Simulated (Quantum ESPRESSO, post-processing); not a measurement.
# In2S2, 1 layer, stepped through the field along the normal, part 4 of 4

Wanted: a table for In2S2, 1 layer against the field along the normal, and what can be fitted to it.

Quantum ESPRESSO 7.5; plane-wave DFT, PBE, GBRV ultrasoft pseudopotentials.

So far. Step 2 (Variable-cell relaxation of the reference):  The last row is no step: it is a fresh SCF in the final cell with a new plane-wave basis, +0 meV from the row before. Step 5 (Band structure, 0 V/Å): Along this path the valence top lies between K and Γ and the conduction bottom at Γ.

**7. SCF with pw.x, 0.4 V/Å**

File m9.scf.in:

```
&control
  prefix = 'm9.scf'
  outdir = './out'
  pseudo_dir = './pseudo'
  calculation = 'scf'
  tprnfor = .true.
  tefield = .true.
  dipfield = .true.
/
&system
  ibrav = 0
  nat = 4
  ntyp = 2
  ecutwfc = 40
  ecutrho = 200
  occupations = 'smearing'
  smearing = 'fd'
  degauss = 0.002
  edir = 3
  emaxpos = 0.97
  eopreg = 0.04
  eamp = 0.00777876
  nbnd = 25
/
&electrons
  conv_thr = 1e-09
  mixing_beta = 0.4
  electron_maxstep = 120
  mixing_mode = 'plain'
  startingpot = 'file'
/
ATOMIC_SPECIES
  S   32.0600  s_pbe_v1.4.uspp.F.UPF
  In  114.8180  in_pbe_v1.4.uspp.F.UPF
CELL_PARAMETERS angstrom
  3.87086166500000 0.00000000000000 0.00000000000000
  -1.93543083300000 3.35226453700000 0.00000000000000
  0.00000000000000 0.00000000000000 22.01255609800000
ATOMIC_POSITIONS crystal
  S   0.333333333300 0.666666666700 0.382207620500
  In  0.000000000000 0.000000000000 0.436465099200
  In  0.000000000000 0.000000000000 0.563534900800
  S   0.333333333300 0.666666666700 0.617792379500
K_POINTS automatic
  6 6 1 0 0 0
```

Command:

```bash
$ cp -r out/m0.scf.save out/m9.scf.save
$ OMP_NUM_THREADS=1 mpirun -n 4 pw.x -nk 2 -in m9.scf.in > m9.scf.out
```

What it wrote:

```text
[banner, memory and clock lines left out]
Program PWSCF v.7.5 starts
[...]
number of electrons       =        38.00
     number of Kohn-Sham states=           25
     kinetic-energy cutoff     =      40.0000  Ry
     charge density cutoff     =     200.0000  Ry
[...]
number of k points=    20  Fermi-Dirac smearing, width (Ry)=  0.0020
[...]
Dense  grid:    92263 G-vectors     FFT dimensions: (  36,  36, 192)
[...]
The initial density is read from file :
[...]
negative rho (up, down):  1.446E-04 0.000E+00
[...]
Starting wfcs are   26 randomized atomic wfcs
[...]
negative rho (up, down):  1.363E-04 0.000E+00
[...]
estimated scf accuracy    <       0.19973739 Ry
[...]
negative rho (up, down):  1.353E-04 0.000E+00
[...]
estimated scf accuracy    <       2.60723740 Ry
[...]
negative rho (up, down):  1.352E-04 0.000E+00
[...]
estimated scf accuracy    <       0.00943997 Ry
[...]
negative rho (up, down):  1.368E-04 0.000E+00
[...]
estimated scf accuracy    <       0.00315914 Ry
[...]
negative rho (up, down):  1.393E-04 0.000E+00
[...]
estimated scf accuracy    <       0.00068868 Ry
[...]
negative rho (up, down):  1.408E-04 0.000E+00
[...]
estimated scf accuracy    <       0.00007566 Ry
[...]
negative rho (up, down):  1.416E-04 0.000E+00
[...]
estimated scf accuracy    <       0.00000686 Ry
[...]
negative rho (up, down):  1.423E-04 0.000E+00
[...]
estimated scf accuracy    <       0.00000302 Ry
[...]
negative rho (up, down):  1.423E-04 0.000E+00
[...]
estimated scf accuracy    <       0.00000008 Ry
[...]
negative rho (up, down):  1.423E-04 0.000E+00
[...]
estimated scf accuracy    <       0.00000002 Ry
[...]
negative rho (up, down):  1.423E-04 0.000E+00
[...]
Computed dipole along edir(3) :
        Dipole                0.3688 Ry au,          0.9375 Debye
        Dipole field          0.0024 Ry au,
        E field amplitude [Ha a.u.]:  7.7788E-03
        Potential amp.        0.4292 Ry
        Total length         39.9338 bohr
[...]
the Fermi energy is    -0.9026 ev
!    total energy              =    -315.30638188 Ry
     estimated scf accuracy    <          9.7E-10 Ry
     smearing contrib. (-TS)   =      -0.00000000 Ry
     internal energy E=F+TS    =    -315.30638188 Ry
[...]
one-electron contribution =   -1424.24386642 Ry
     hartree contribution      =     726.31425351 Ry
     xc contribution           =     -92.47294931 Ry
     ewald contribution        =     475.10103169 Ry
     electric field correction =      -0.00485134 Ry
     convergence has been achieved in  11 iterations
     negative rho (up, down):  1.423E-04 0.000E+00
[...]
Total force =     0.008282     Total SCF correction =     0.000140
[...]
```

It took 28 s on 4 MPI ranks of Arm Neoverse V2, shared host; peak memory 0.38 GiB; 1.8 min of CPU time.

This step gave:

```
free energy                          : -4289.9619 eV
Fermi energy                         : -0.9026 eV
dipole along the normal              : 0.1952 e·Å
valence top, on the run's zero       : -1.882 eV
conduction bottom, on the run's zero : -0.02541 eV
gap by band count                    : 1.856 eV
```

**8. Ground state, -0.4 V/Å**

m10.scf.in is the input of step 7 with these lines changed:

```diff
@@ -1,3 +1,3 @@
 &control
-  prefix = 'm9.scf'
+  prefix = 'm10.scf'
   outdir = './out'
@@ -21,3 +21,3 @@
   eopreg = 0.04
-  eamp = 0.00777876
+  eamp = -0.00777876
   nbnd = 25
```

Command:

```bash
$ cp -r out/m0.scf.save out/m10.scf.save
$ OMP_NUM_THREADS=1 mpirun -n 4 pw.x -nk 2 -in m10.scf.in > m10.scf.out
```

What it wrote:

```text
[banner, memory and clock lines left out]
Program PWSCF v.7.5 starts
[...]
number of electrons       =        38.00
     number of Kohn-Sham states=           25
     kinetic-energy cutoff     =      40.0000  Ry
     charge density cutoff     =     200.0000  Ry
[...]
number of k points=    20  Fermi-Dirac smearing, width (Ry)=  0.0020
[...]
Dense  grid:    92263 G-vectors     FFT dimensions: (  36,  36, 192)
[...]
The initial density is read from file :
[...]
negative rho (up, down):  1.446E-04 0.000E+00
[...]
Starting wfcs are   26 randomized atomic wfcs
[...]
negative rho (up, down):  1.363E-04 0.000E+00
[...]
estimated scf accuracy    <       0.19973500 Ry
[...]
negative rho (up, down):  1.353E-04 0.000E+00
[...]
estimated scf accuracy    <       2.60798056 Ry
[...]
negative rho (up, down):  1.352E-04 0.000E+00
[...]
estimated scf accuracy    <       0.00940177 Ry
[...]
negative rho (up, down):  1.369E-04 0.000E+00
[...]
estimated scf accuracy    <       0.00315609 Ry
[...]
negative rho (up, down):  1.393E-04 0.000E+00
[...]
estimated scf accuracy    <       0.00069096 Ry
[...]
negative rho (up, down):  1.408E-04 0.000E+00
[...]
estimated scf accuracy    <       0.00007732 Ry
[...]
negative rho (up, down):  1.415E-04 0.000E+00
[...]
estimated scf accuracy    <       0.00000654 Ry
[...]
negative rho (up, down):  1.423E-04 0.000E+00
[...]
estimated scf accuracy    <       0.00000317 Ry
[...]
negative rho (up, down):  1.423E-04 0.000E+00
[...]
estimated scf accuracy    <       0.00000008 Ry
[...]
negative rho (up, down):  1.423E-04 0.000E+00
[...]
estimated scf accuracy    <       0.00000002 Ry
[...]
negative rho (up, down):  1.423E-04 0.000E+00
[...]
estimated scf accuracy    <          1.1E-09 Ry
[...]
negative rho (up, down):  1.423E-04 0.000E+00
[...]
Computed dipole along edir(3) :
        Dipole               -0.3688 Ry au,         -0.9374 Debye
        Dipole field         -0.0024 Ry au,
        E field amplitude [Ha a.u.]: -7.7788E-03
        Potential amp.       -0.4292 Ry
        Total length         39.9338 bohr
[...]
the Fermi energy is    -1.0242 ev
!    total energy              =    -315.30638182 Ry
     estimated scf accuracy    <          1.6E-10 Ry
     smearing contrib. (-TS)   =      -0.00000000 Ry
     internal energy E=F+TS    =    -315.30638182 Ry
[...]
one-electron contribution =   -1424.24442480 Ry
     hartree contribution      =     726.31481502 Ry
     xc contribution           =     -92.47295259 Ry
     ewald contribution        =     475.10103169 Ry
     electric field correction =      -0.00485114 Ry
     convergence has been achieved in  12 iterations
     negative rho (up, down):  1.423E-04 0.000E+00
[...]
Total force =     0.008280     Total SCF correction =     0.000038
[...]
```

It took 29 s on 4 MPI ranks; peak memory 0.38 GiB.

This step gave:

| Property | Result |
| --- | --- |
| Fermi energy | -1.024 eV |
| dipole along the normal | -0.1952 e·Å |
| valence top, on the run's zero | -2.003 eV |
| conduction bottom, on the run's zero | -0.1471 eV |

**9. The series side by side**

The series in one table, energies over the lowest:

```csv
the field along the normal,dipole (e Å),gap along the path (eV),"upper vacuum line at the top atoms, over the zero (eV)","lower vacuum line at the bottom atoms, over the zero (eV)",energy (eV)
-0.4 V/Å,-0.1952,1.853,6.741,6.094,0.0000
-0.3 V/Å,-0.1464,1.854,6.656,6.171,0.0171
-0.2 V/Å,-0.09756,1.855,6.572,6.249,0.0293
-0.1 V/Å,-0.04874,1.856,6.489,6.328,0.0366
-0.05 V/Å,-0.02438,1.856,6.448,6.368,0.0384
0 V/Å,0,1.856,6.408,6.408,0.0390
0.05 V/Å,0.02438,1.856,6.368,6.448,0.0384
0.1 V/Å,0.04874,1.856,6.328,6.489,0.0366
0.2 V/Å,0.09756,1.855,6.249,6.572,0.0293
0.3 V/Å,0.1464,1.854,6.171,6.656,0.0171
0.4 V/Å,0.1952,1.853,6.094,6.741,0.0000
```

**10. By hand**

4πα/A = 180.95 × 0.4874 e Å²/V / 12.976 Å² = 6.80 Å.

In linear response the energy changes by −(p₀ + p)E/2: at 0.2 V/Å, −(0.0000 + 0.0976) × 0.2/2 = -0.0098 eV; the runs give -0.0098 eV.

**11. Outcome**

```yaml
4pi_alpha_a_from_the_weak_fields: 6.80 Å
gap_along_the_path_at_minus_0p4_v_a_and_at_0p4_v_a: 1.85, 1.85 eV
upper_vacuum_line_at_the_top_atoms_over_the_zero_at_minus_0p4_v_a_and_at_0p4_v_a: 6.74, 6.09 eV
lower_vacuum_line_at_the_bottom_atoms_over_the_zero_at_minus_0p4_v_a_and_at_0p4_v_a: 6.09, 6.74 eV
```

In words: The series holds 11 members; 4πα/A from the weak fields: 6.80 Å (PBE, GBRV ultrasoft). The strongest fields leave the weak-field line by 0.1 % of the induced dipole. From -0.4 V/Å to 0.4 V/Å the gap along the path stays within 0.003 eV. From -0.4 V/Å to 0.4 V/Å the upper vacuum line at the top atoms, over the zero falls from 6.74 to 6.09 eV. From -0.4 V/Å to 0.4 V/Å the lower vacuum line at the bottom atoms, over the zero rises from 6.09 to 6.74 eV. Ions are held; semilocal gaps are too small; in strong fields empty levels can belong to the vacuum.

[Logs are printed without paths, hosts, clocks, repeated set-up lines and the standing remarks that a program may print on its own settings, such as how far it seeks lower states.]

[Hosts, paths, dates, database ids (printed as entryN), source tags and the programs' standing remarks are cut or masked in the printed files.]

[Maps of the electrostatic potential energy from the unnamed code leave out the sawtooth potential of an applied field or a dipole correction, so their vacuum need not be flat; planar profiles and work functions include it.]
